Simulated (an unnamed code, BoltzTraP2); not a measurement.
# MgPbS2 (invented, started as CuAu-ordered zincblende): band edges, effective masses and transport, part 2 of 4

Wanted: the gap, valleys, effective masses and constant-relaxation-time transport of MgPbS2 (invented, started as CuAu-ordered zincblende).

unnamed code; DFT LDA, scalar-relativistic, plane waves, PAW.

So far, gap on the ground-state mesh (eV): step 3 (rough relaxation) 0.704.

## (4) Relaxing the structure

Gaps and masses hang on the geometry, which is therefore relaxed at this level first.

input.yaml

```yaml
crystal:
  lattice:
    - [4.2069271081, 0.0, 0.0]
    - [0.0, 4.2069271081, 0.0]
    - [0.0, 0.0, 6.1740637844]
  atoms:
    - { symbol: Mg, position: [0.0, 0.0, 0.0] }
    - { symbol: Pb, position: [0.5, 0.5, 0.5] }
    - { symbol: S, position: [0.0, 0.5, 0.2029082023] }
    - { symbol: S, position: [0.5, 0.0, 0.7970917977] }
kpoints:
  mp_grid: { grid: [6, 6, 6] }
hamiltonian:
  xc: lda
scf:
  occupations: { method: gaussian, width: 0.02 }
output:
  forces: true
  stress: true
  eigenvalues: true
  write_density: true
  write_potential: true
  elf: true
  volumetric_format: npy
relax:
  adjacent_minimum: "off"
  f_tol: 0.005
  max_steps: 80
  cell: { stress_tol: 0.05 }
```

Started as:

```sh
$ dft run input.yaml --threads 2 --pin off --max-ram 5120MiB --backend cpu --events-out ev --progress --plain --runs-dir out
```

Numbers of over 12 decimals in the logs are rounded to 6 here.

The program printed:

```text
[...]
Crystal: 4 atoms, lattice volume = 109.270 Å³
Basis set: ecut = 420 eV, 2129 PW (Γ)
Bands: 22, of which v1, the nominal top of the filled ones, is band 18 counted from 1 (17 counted from 0)
Symmetry: 8 space group operations
[...]
k-points: 40 of 216 (time reversal used)
[...]
SCF iter   1: F=—  HF=-15246.166380 eV  |F-HF|=—  |Δ(HF+E_count)|=         —  Δρ=6.44e-3  dr2=7.06e-2  ethr=1.77e-3  ⟨swp⟩=6.4  Hψ=4369  notcnv=0
[...]
SCF iter   6: F=-15246.143340 eV  HF=-15246.143340 eV  |F-HF|=8.01e-9  |Δ(HF+E_count)|=   7.66e-7  Δρ=8.14e-6  dr2=9.18e-8  ethr=2.78e-10  ⟨swp⟩=7.2  Hψ=6365  notcnv=0
SCF 1 converged in 6 iterations: F = -15246.143340 eV  dr2 = 9.18e-8
[...]
relax step   1: F+E_penalty+E_count = -15246.14333969 eV  Δ(F+E_penalty+E_count) = +0.000e0 eV  max|allowed force component| = 1.069e-2 eV/Å  Δτ_max = 0.0000 Å  P = -0.021 GPa  Ω = 109.270 Å³  (6 SCF iters, dr2 threshold 1.00e-7 eV, accepted)
Crystal: 4 atoms, lattice volume = 109.184 Å³
[...]
SCF iter   4: F=-15246.143578 eV  HF=-15246.143578 eV  |F-HF|=1.40e-10  |Δ(HF+E_count)|=   3.44e-8  Δρ=2.77e-6  dr2=9.25e-9  ethr=4.14e-11  ⟨swp⟩=6.5  Hψ=5777  notcnv=0
SCF 2 converged in 4 iterations: F = -15246.143578 eV  dr2 = 9.25e-9
relax step   2: F+E_penalty+E_count = -15246.14357801 eV  Δ(F+E_penalty+E_count) = -2.383e-4 eV  max|allowed force component| = 2.842e-3 eV/Å  Δτ_max = 0.0025 Å  P = +0.019 GPa  Ω = 109.184 Å³  energy of the carried Pulay correction = +5.784e-6 eV  (4 SCF iters, dr2 threshold 1.49e-8 eV, accepted)
Crystal: 4 atoms, lattice volume = 109.128 Å³
Basis set: ecut = 420 eV, 2125 PW (Γ)
[...]
SCF iter   5: F=-15246.143954 eV  HF=-15246.143954 eV  |F-HF|=1.05e-9  |Δ(HF+E_count)|=   3.03e-9  Δρ=1.39e-6  dr2=2.72e-9  ethr=8.29e-11  ⟨swp⟩=7.9  Hψ=4964  notcnv=0
SCF 3 converged in 5 iterations: F = -15246.143954 eV  dr2 = 2.72e-9
relax step   3: F+E_penalty+E_count = -15246.14395388 eV  Δ(F+E_penalty+E_count) = -3.759e-4 eV  max|allowed force component| = 8.760e-3 eV/Å  Δτ_max = 0.0040 Å  P = +0.016 GPa  Ω = 109.128 Å³  energy of the carried Pulay correction = +9.557e-6 eV  (5 SCF iters, dr2 threshold 2.99e-8 eV, accepted)
[...]
relax step   4: F+E_penalty+E_count = -15246.14396815 eV  Δ(F+E_penalty+E_count) = -1.427e-5 eV  max|allowed force component| = 1.699e-3 eV/Å  Δτ_max = 0.0004 Å  P = -0.000 GPa  Ω = 109.145 Å³  energy of the carried Pulay correction = +8.362e-6 eV  (4 SCF iters, dr2 threshold 4.80e-9 eV, accepted)
[...]
SCF iter   1: F=—  HF=-15246.143966 eV  |F-HF|=—  |Δ(HF+E_count)|=         —  Δρ=1.59e-5  dr2=1.98e-8  ethr=1.62e-7  ⟨swp⟩=3.3  Hψ=6884  notcnv=0
eigensolver tolerance schedule: the retry pair's looser diagonalisation over-reported the residual by 2930.88 of it (diagonalisation noise at 0.18 of the residual, at the tolerance the schedule requests for it); recorded, not acted on — ethr = c·dr2/N_el stays at c = 1.0e-1
SCF iter   2: F=—  HF=-15246.143965 eV  |F-HF|=—  |Δ(HF+E_count)|=   1.45e-6  Δρ=8.09e-6  dr2=4.65e-9  ethr=5.51e-11  ⟨swp⟩=2.9  Hψ=1813  notcnv=0
[...]
SCF iter   4: F=-15246.143965 eV  HF=-15246.143965 eV  |F-HF|=7.28e-12  |Δ(HF+E_count)|=   1.68e-9  Δρ=1.84e-7  dr2=3.86e-11  ethr=1.00e-12  ⟨swp⟩=5.3  Hψ=4592  notcnv=0
SCF 5 converged in 4 iterations: F = -15246.143965 eV  dr2 = 3.86e-11
relax step   5: F+E_penalty+E_count = -15246.14396469 eV  Δ(F+E_penalty+E_count) = +3.460e-6 eV  max|allowed force component| = 1.710e-3 eV/Å  Δτ_max = 0.0000 Å  P = -0.001 GPa  Ω = 109.145 Å³  stress off target by 1.36e-3 GPa  SCF on the basis re-selected at this cell (its energy is not comparable with the rows above)  (4 SCF iters)
basis re-selected at this cell: Δ(F+E_penalty+E_count) = +3.460e-6 eV, ΔP = -0.000 GPa vs the last step (what re-selecting the basis moved, of the pressure what is left beyond the Pulay correction that the steps carried, after the strain that the cell walked since its last selection, with what the two solves' SCF thresholds leave and, on support functions, any second-order correction that the steps lacked; it is no m [...]
SCF converged after 4 iterations
Free energy (F): -15246.143965 eV
[...]
Internal energy: -15246.143965 eV  (E = F + TS)
E sigma→0 (E₀):  -15246.143965 eV
Fermi energy:    5.742440 eV
[...]
--- Forces (eV/Å), atoms counted from 1 ---
  atom   1  Mg     0.00000000    -0.00000000    -0.00000000
  atom   2  Pb    -0.00000000     0.00000000     0.00000000
  atom   3  S      0.00000000    -0.00000000    -0.00171041
  atom   4  S      0.00000000    -0.00000000     0.00171041
  max |Σ_I F_I| component: 4.46e-16 eV/Å
--- Stress (GPa, compression-positive) ---
       -0.001364       0.000000       0.000000
        0.000000      -0.001364       0.000000
        0.000000       0.000000       0.001200
  P = ⅓ Tr σ = -0.0005 GPa (-0.005 kbar)
--- Band table (eV; the first three rows and the last of 40) ---
  k-point 0: bands = [... 14 lower, 3.0127, 3.3006, 3.6663, 3.6663, 7.0292, 7.9069, 8.5212, 8.5212]
  k-point 1: bands = [... 14 lower, 2.5096, 3.5593, 3.5593, 3.8804, 7.0076, 7.9963, 8.6412, 8.6412]
  k-point 2: bands = [... 14 lower, 2.6245, 3.3009, 3.3009, 4.5519, 6.8159, 8.2345, 8.8947, 8.8947]
  k-point 39: bands = [... 14 lower, 1.8787, 1.8787, 2.2215, 5.3743, 7.6095, 7.6095, 9.6826, 9.7441]
--- Relaxed structure (4 steps of the walk, 4 accepted, 1 SCFs on fresh bases) ---
[...]
cell:  # Å, volume = 109.1454 Å³
    - [4.182943, 0.0, 0]
    - [0.0, 4.182943, 0.0]
    - [0, 0.0, 6.237946]
  atoms:
    - { symbol: Mg, position: [0, 0.0, 0] }
    - { symbol: Pb, position: [0.500000, 0.500000, 0.500000] }
    - { symbol: S, position: [0, 0.500000, 0.203910] }
    - { symbol: S, position: [0.500000, 0.0, 0.796090] }
```

The job ended after 15 s (2 threads of Intel Xeon Platinum 8488C (Sapphire Rapids), shared host; peak memory 0.47 GiB).

Relaxation path:

| step | energy less that of the first step (eV) | largest force component (eV/Å) | pressure (GPa) | volume (Å³) |
| --- | --- | --- | --- | --- |
| 1 | 0.0000 | 0.0107 | -0.02 | 109.27 |
| 2 | -0.0002 | 0.0028 | 0.02 | 109.18 |
| 3 | -0.0006 | 0.0088 | 0.02 | 109.13 |
| 4 | -0.0006 | 0.0017 | 0.00 | 109.15 |
| 5* | -0.0006 | 0.0017 | 0.00 | 109.15 |

Relaxation steps marked * repeat the geometry before them on a plane-wave basis chosen anew for their cell, so energy and pressure can jump there.

The run keeps the 8 symmetry operations that it works with, so distortions that break them were not tested.

| conventional cell, symmetrised | before | after | change |
| --- | --- | --- | --- |
| a (Å) | 4.207 | 4.183 | -0.6 % |
| b (Å) | 4.207 | 4.183 | -0.6 % |
| c (Å) | 6.174 | 6.238 | +1.0 % |
| volume (Å³/atom) | 27.32 | 27.29 | -0.1 % |

Numbers from this step:

```
free energy                         : -15246.1440 eV
pressure                            : -5.09e-4 GPa
energy per atom                     : -3811.5360 eV
volume per atom                     : 27.29 Å³
gap on the ground-state mesh        : 0.7367 eV
direct gap on the ground-state mesh : 1.702 eV
```

Valence density in the ac plane at fractional y = 0.000, with atoms of Mg and S within 0.2 Å of it. It is the smooth field of the valence electrons, not physical close to the nuclei.

Values in e/Å³, 20 rows by 14 columns, each cell a mean:
```
17  8  1  0  0  0  0  1  0  0  0  0  2 11
 3  2  0  0  0  1  1  1  1  1  0  0  1  2
 0  0  0  0  1  1  1  1  1  1  1  0  0  0
 0  0  0  0  1  1  1  0  1  1  1  0  0  0
 0  0  0  0  1  1  1  0  1  1  1  0  0  0
 0  0  0  0  0  1  1  1  1  1  0  0  0  0
 0  0  0  0  0  0  1  1  1  0  0  0  0  0
 0  0  0  0  0  0  0  0  0  0  0  0  0  0
 0  0  0  0  0  0  0  0  0  0  0  0  0  0
 0  0  0  0  0  0  0  0  0  0  0  0  0  0
 0  0  0  0  0  0  0  0  0  0  0  0  0  0
 0  0  0  0  0  0  0  0  0  0  0  0  0  0
 0  0  0  0  0  0  0  0  0  0  0  0  0  0
 0  0  0  0  0  0  0  0  0  0  0  0  0  0
 0  0  0  0  0  0  0  0  0  0  0  0  0  0
 0  0  0  0  0  0  0  0  0  0  0  0  0  0
 0  0  0  0  0  0  0  0  0  0  0  0  0  0
 1  0  0  0  0  0  0  0  0  0  0  0  0  1
11  5  0  0  0  0  0  0  0  0  0  0  2  7
26 13  1  0  0  0  0  0  0  0  0  0  4 17
```
Columns run along a (4.2 Å), rows up along c (6.2 Å). Atoms in or near the plane, at fractional coordinates: Mg at (0.00, 0.00), S at (0.50, 0.80).

ELF in the ac plane at fractional y = 0.000, with atoms of Mg and S within 0.2 Å of it. It is the smooth field of the valence electrons, not physical close to the nuclei.

Values, 20 rows by 14 columns, each cell a mean:
```
0.33 0.40 0.19 0.17 0.70 0.82 0.82 0.82 0.82 0.81 0.50 0.12 0.31 0.38
0.35 0.26 0.13 0.46 0.86 0.88 0.83 0.80 0.85 0.88 0.76 0.32 0.14 0.30
0.07 0.06 0.34 0.76 0.89 0.85 0.56 0.41 0.70 0.87 0.87 0.68 0.16 0.06
0.06 0.18 0.62 0.82 0.87 0.75 0.17 0.03 0.39 0.80 0.87 0.80 0.44 0.13
0.09 0.24 0.62 0.79 0.84 0.74 0.26 0.11 0.45 0.79 0.84 0.76 0.48 0.18
0.06 0.17 0.49 0.69 0.80 0.82 0.74 0.70 0.78 0.82 0.77 0.65 0.35 0.12
0.04 0.10 0.34 0.55 0.72 0.79 0.83 0.84 0.82 0.78 0.66 0.50 0.23 0.07
0.02 0.05 0.17 0.33 0.52 0.63 0.71 0.73 0.69 0.61 0.45 0.29 0.11 0.04
0.01 0.02 0.07 0.14 0.25 0.33 0.40 0.42 0.38 0.31 0.20 0.12 0.04 0.02
0.01 0.01 0.02 0.05 0.09 0.12 0.16 0.16 0.15 0.12 0.07 0.04 0.02 0.01
0.01 0.01 0.01 0.02 0.03 0.04 0.05 0.05 0.05 0.04 0.03 0.02 0.01 0.01
0.01 0.01 0.01 0.01 0.02 0.02 0.03 0.03 0.03 0.02 0.02 0.01 0.01 0.01
0.02 0.02 0.02 0.02 0.01 0.01 0.01 0.02 0.01 0.01 0.01 0.02 0.02 0.02
0.04 0.04 0.03 0.02 0.02 0.01 0.01 0.01 0.01 0.01 0.02 0.03 0.04 0.04
0.07 0.06 0.05 0.04 0.02 0.01 0.01 0.01 0.01 0.02 0.03 0.04 0.06 0.06
0.07 0.07 0.06 0.05 0.03 0.02 0.01 0.01 0.02 0.02 0.04 0.05 0.06 0.07
0.04 0.04 0.04 0.05 0.04 0.04 0.04 0.04 0.04 0.04 0.05 0.05 0.04 0.04
0.25 0.17 0.04 0.03 0.07 0.10 0.13 0.13 0.12 0.09 0.05 0.03 0.08 0.20
0.37 0.40 0.17 0.04 0.17 0.31 0.39 0.40 0.37 0.28 0.09 0.04 0.29 0.39
0.23 0.38 0.26 0.06 0.37 0.60 0.66 0.66 0.65 0.58 0.21 0.08 0.37 0.33
```
Columns run along a (4.2 Å), rows up along c (6.2 Å). Atoms in or near the plane, at fractional coordinates: Mg at (0.00, 0.00), S at (0.50, 0.80).

Electrostatic potential energy in the ac plane at fractional y = 0.000, with atoms of Mg and S within 0.2 Å of it. With pseudopotentials it is smooth inside the atoms' cores, unlike the true potential.

Values in eV, 20 rows by 14 columns, each cell a mean:
```
-50 -46 -16  -1   4   4   2   1   3   4   3  -3 -29 -48
-32 -22  -5   1   2  -5 -17 -20 -13  -3   3   0 -11 -26
 -5  -2   2   3  -4 -23 -33 -32 -31 -17   1   3   1  -3
  4   4   5   4 -10 -30 -27 -22 -31 -26  -1   5   5   4
  7   7   7   5  -8 -29 -30 -26 -32 -24   0   6   7   7
  9   9   9   7   0 -14 -29 -31 -25  -9   4   8   9   9
  9   9   9   8   6   1  -7  -9  -4   2   7   9   9   9
  9   9   9   9   8   7   6   5   6   7   9   9   9   9
  9   9   9   9   9   8   8   8   8   9   9   9   9   9
  9   9   9   9   9   8   8   8   8   9   9   9   9   9
  9   9   9   9   9   8   8   8   8   8   9   9   9   9
  9   9   9   9   9   8   8   8   8   8   9   9   9   9
  9   9   9   9   9   8   8   8   8   9   9   9   9   9
  9   9   9   9   9   9   9   9   9   9   9   9   9   9
  8   8   8   8   9   9   9   9   9   9   9   8   8   8
  5   5   6   7   8   9   9   9   9   9   8   7   6   5
 -1   1   4   6   7   8   9   9   9   8   7   5   2   0
-19 -12  -2   3   6   8   9   9   9   8   5   2  -6 -15
-48 -40 -12   0   5   8   9   9   8   7   4  -2 -23 -44
-50 -50 -21  -2   5   7   8   8   8   7   3  -5 -35 -50
```
Columns run along a (4.2 Å; values clipped at the 3rd and 97th percentile), rows up along c (6.2 Å). Atoms in or near the plane, at fractional coordinates: Mg at (0.00, 0.00), S at (0.50, 0.80).

## (5) Tighter thresholds

The runs that follow take small differences, which need a base closer to rest than an ordinary relaxation gives.

input.yaml

```yaml
crystal:
  lattice:
    - [4.1829433698, 0.0, 0.0]
    - [0.0, 4.1829433698, 0.0]
    - [0.0, 0.0, 6.2379455832]
  atoms:
    - { symbol: Mg, position: [0.0, 0.0, 0.0] }
    - { symbol: Pb, position: [0.5, 0.5, 0.5] }
    - { symbol: S, position: [0.0, 0.5, 0.2039100649] }
    - { symbol: S, position: [0.5, 0.0, 0.7960899351] }
kpoints:
  mp_grid: { grid: [6, 6, 6] }
hamiltonian:
  xc: lda
scf:
  occupations: { method: fixed }
output:
  forces: true
  stress: true
  eigenvalues: true
relax:
  adjacent_minimum: "off"
  f_tol: 0.001
  max_steps: 60
  cell: { stress_tol: 0.01 }
```

The program printed:

```text
[...]
Crystal: 4 atoms, lattice volume = 109.145 Å³
Basis set: ecut = 420 eV, 2125 PW (Γ)
Bands: 22, of which v1, the nominal top of the filled ones, is band 18 counted from 1 (17 counted from 0)
Symmetry: 8 space group operations
[...]
k-points: 40 of 216 (time reversal used)
[...]
k-point 39: bands = [... 14 lower, 1.8785, 1.8785, 2.2213, 5.3730, 7.6081, 7.6081, 9.6808, 9.7435]
--- Relaxed structure (2 steps of the walk, 2 accepted, 1 SCFs on fresh bases) ---
[...]
cell:  # Å, volume = 109.1514 Å³
    - [4.182963, 0, 0]
    - [0, 4.182963, 0.0]
    - [0, 0.0, 6.238228]
  atoms:
    - { symbol: Mg, position: [0, 0, 0] }
    - { symbol: Pb, position: [0.5, 0.5, 0.5] }
    - { symbol: S, position: [0, 0.5, 0.203868] }
    - { symbol: S, position: [0.5, 0, 0.796132] }
[key lines of the parts left out:]
SCF converged after 5 iterations
Free energy (F): -15246.143965 eV
Fermi energy:    5.372952 eV
P = ⅓ Tr σ = -0.0046 GPa (-0.046 kbar)
```

The job ended after 9.9 s (2 threads; peak memory 0.45 GiB; 19 s of CPU time).

Little changed from the start: no atom moved by 0.005 Å and no cell edge by 0.1 %.

This step gave:

```yaml
pressure: -0.004649 GPa
gap_on_the_ground_state_mesh: 0.7370 eV
```

## (6) Bands over the whole zone

A mesh of 14×14×10 points at fixed density shows where the extrema lie and feeds the interpolation.

input.yaml

```yaml
crystal:
  lattice:
    - [4.1829625869, 0.0, 0.0]
    - [0.0, 4.1829625869, 0.0]
    - [0.0, 0.0, 6.2382284635]
  atoms:
    - { symbol: Mg, position: [0.0, 0.0, 0.0] }
    - { symbol: Pb, position: [0.5, 0.5, 0.5] }
    - { symbol: S, position: [0.0, 0.5, 0.2038676581] }
    - { symbol: S, position: [0.5, 0.0, 0.7961323419] }
kpoints:
  mp_grid: { grid: [6, 6, 6] }
  band_path:
    path:
      - [[0.0, 0.0, 0.0], [0.0, 0.5, 0.0], [0.5, 0.5, 0.0], [0.0, 0.0, 0.0], [0.0, 0.0, 0.5], [0.0, 0.5, 0.5], [0.5, 0.5, 0.5], [0.0, 0.0, 0.5]]
      - [[0.0, 0.5, 0.0], [0.0, 0.5, 0.5]]
      - [[0.5, 0.5, 0.0], [0.5, 0.5, 0.5]]
    npoints: 8
hamiltonian:
  xc: lda
scf:
  occupations: { method: gaussian, width: 0.01 }
  n_extra_bands: 10
output:
  eigenvalues: true
  boltztrap: { nscf_kmesh: [14, 14, 10] }
checkpoint:
  read: start.run
  write: ck
  compress: false
  write_wavefunctions: false
  write_every: 100000
```

The program printed:

```text
[...]
Crystal: 4 atoms, lattice volume = 109.151 Å³
Basis set: ecut = 420 eV, 2125 PW (Γ)
Bands: 28, of which v1, the nominal top of the filled ones, is band 18 counted from 1 (17 counted from 0)
Symmetry: 8 space group operations
[...]
k-points: 40 of 216 (time reversal used)
[...]
SCF iter   3: F=-15246.143965 eV  HF=-15246.143965 eV  |F-HF|=2.91e-11  |Δ(HF+E_count)|=  3.27e-11  Δρ=2.18e-7  dr2=3.83e-11  ethr=1.00e-12  ⟨swp⟩=1.0  Hψ=2400  notcnv=0
SCF 1 converged in 3 iterations: F = -15246.143965 eV  dr2 = 3.83e-11
[...]
NSCF: frozen V_eff on 75 k-points
[...]
SCF converged after 3 iterations
Free energy (F): -15246.143965 eV
[...]
Internal energy: -15246.143965 eV  (E = F + TS)
E sigma→0 (E₀):  -15246.143965 eV
Fermi energy:    5.741402 eV
[...]
--- Band table (eV; the first three rows and the last of 40) ---
  k-point 0: bands = [... 14 lower, 3.0119, 3.3000, 3.6661, 3.6661, 7.0294, 7.9067, 8.5200, 8.5200, ... 6 higher]
  k-point 1: bands = [... 14 lower, 2.5090, 3.5591, 3.5591, 3.8795, 7.0076, 7.9961, 8.6399, 8.6399, ... 6 higher]
  k-point 2: bands = [... 14 lower, 2.6241, 3.3008, 3.3008, 4.5509, 6.8156, 8.2343, 8.8933, 8.8933, ... 6 higher]
  k-point 39: bands = [... 14 lower, 1.8785, 1.8785, 2.2213, 5.3730, 7.6081, 7.6081, 9.6808, 9.7435, ... 6 higher]
```

The job ended after 19 s (2 threads; peak memory 0.61 GiB; 37 s of CPU time).

The electronic bands at the labelled points (eV, zero at the Fermi level of the run; v1 is the highest filled band, c1 the lowest empty one):

| point | v4 | v3 | v2 | v1 | c1 | c2 | c3 | c4 |
| --- | --- | --- | --- | --- | --- | --- | --- | --- |
| Γ | -2.73 | -2.44 | -2.08 | -2.08 | 1.29 | 2.17 | 2.78 | 2.78 |
| halfway | -3.12 | -3.02 | -2.17 | -1.04 | 1.40 | 2.29 | 3.02 | 3.57 |
| X | -3.89 | -2.69 | -2.47 | -0.60 | 1.73 | 2.53 | 3.31 | 3.36 |
| halfway | -3.74 | -3.27 | -3.18 | -1.02 | 1.03 | 1.41 | 3.99 | 4.24 |
| M | -3.57 | -3.57 | -3.27 | -1.78 | 0.37 | 0.37 | 3.32 | 5.28 |
| halfway | -3.85 | -3.01 | -2.84 | -0.88 | 1.16 | 1.97 | 3.66 | 4.79 |
| Γ | -2.73 | -2.44 | -2.08 | -2.08 | 1.29 | 2.17 | 2.78 | 2.78 |
| halfway | -3.22 | -2.30 | -2.30 | -1.51 | 1.20 | 2.36 | 3.02 | 3.02 |
| Z | -2.95 | -2.65 | -2.65 | -0.84 | 0.86 | 2.66 | 3.19 | 3.29 |
| halfway | -3.03 | -2.82 | -2.54 | -1.25 | 1.68 | 2.32 | 3.06 | 3.38 |
| R | -2.76 | -2.68 | -2.42 | -2.12 | 0.99 | 2.81 | 3.34 | 3.67 |
| halfway | -3.61 | -3.16 | -2.90 | -0.91 | 1.53 | 1.88 | 3.86 | 4.42 |
| A | -3.86 | -3.86 | -3.52 | -0.37 | 1.87 | 1.87 | 3.94 | 4.00 |
| halfway | -3.75 | -2.99 | -2.52 | -0.96 | 1.65 | 2.34 | 3.31 | 4.54 |
| Z | -2.95 | -2.65 | -2.65 | -0.84 | 0.86 | 2.66 | 3.19 | 3.29 |
| jump to X | -3.89 | -2.69 | -2.47 | -0.60 | 1.73 | 2.53 | 3.31 | 3.36 |
| halfway | -3.24 | -2.68 | -2.45 | -1.24 | 1.37 | 2.94 | 3.04 | 3.46 |
| R | -2.76 | -2.68 | -2.42 | -2.12 | 0.99 | 2.81 | 3.34 | 3.67 |
| jump to M | -3.57 | -3.57 | -3.27 | -1.78 | 0.37 | 0.37 | 3.32 | 5.28 |
| halfway | -3.73 | -3.73 | -3.39 | -1.05 | 0.97 | 0.97 | 3.78 | 4.61 |
| A | -3.86 | -3.86 | -3.52 | -0.37 | 1.87 | 1.87 | 3.94 | 4.00 |

On this path the gap is indirect, 0.74 eV, with the valence top at A and the conduction bottom at M. The least direct gap is 1.70 eV.

(Continued in part 3 of 4.)

[Launcher and loader lines and one remark on files are left out of these logs.]

[Logs are printed without paths, hosts, clocks, repeated set-up lines and the standing remarks that a program may print on its own settings, such as how far it seeks lower states.]

[Hosts, paths, dates, database ids (printed as entryN), source tags and the programs' standing remarks are cut or masked in the printed files.]
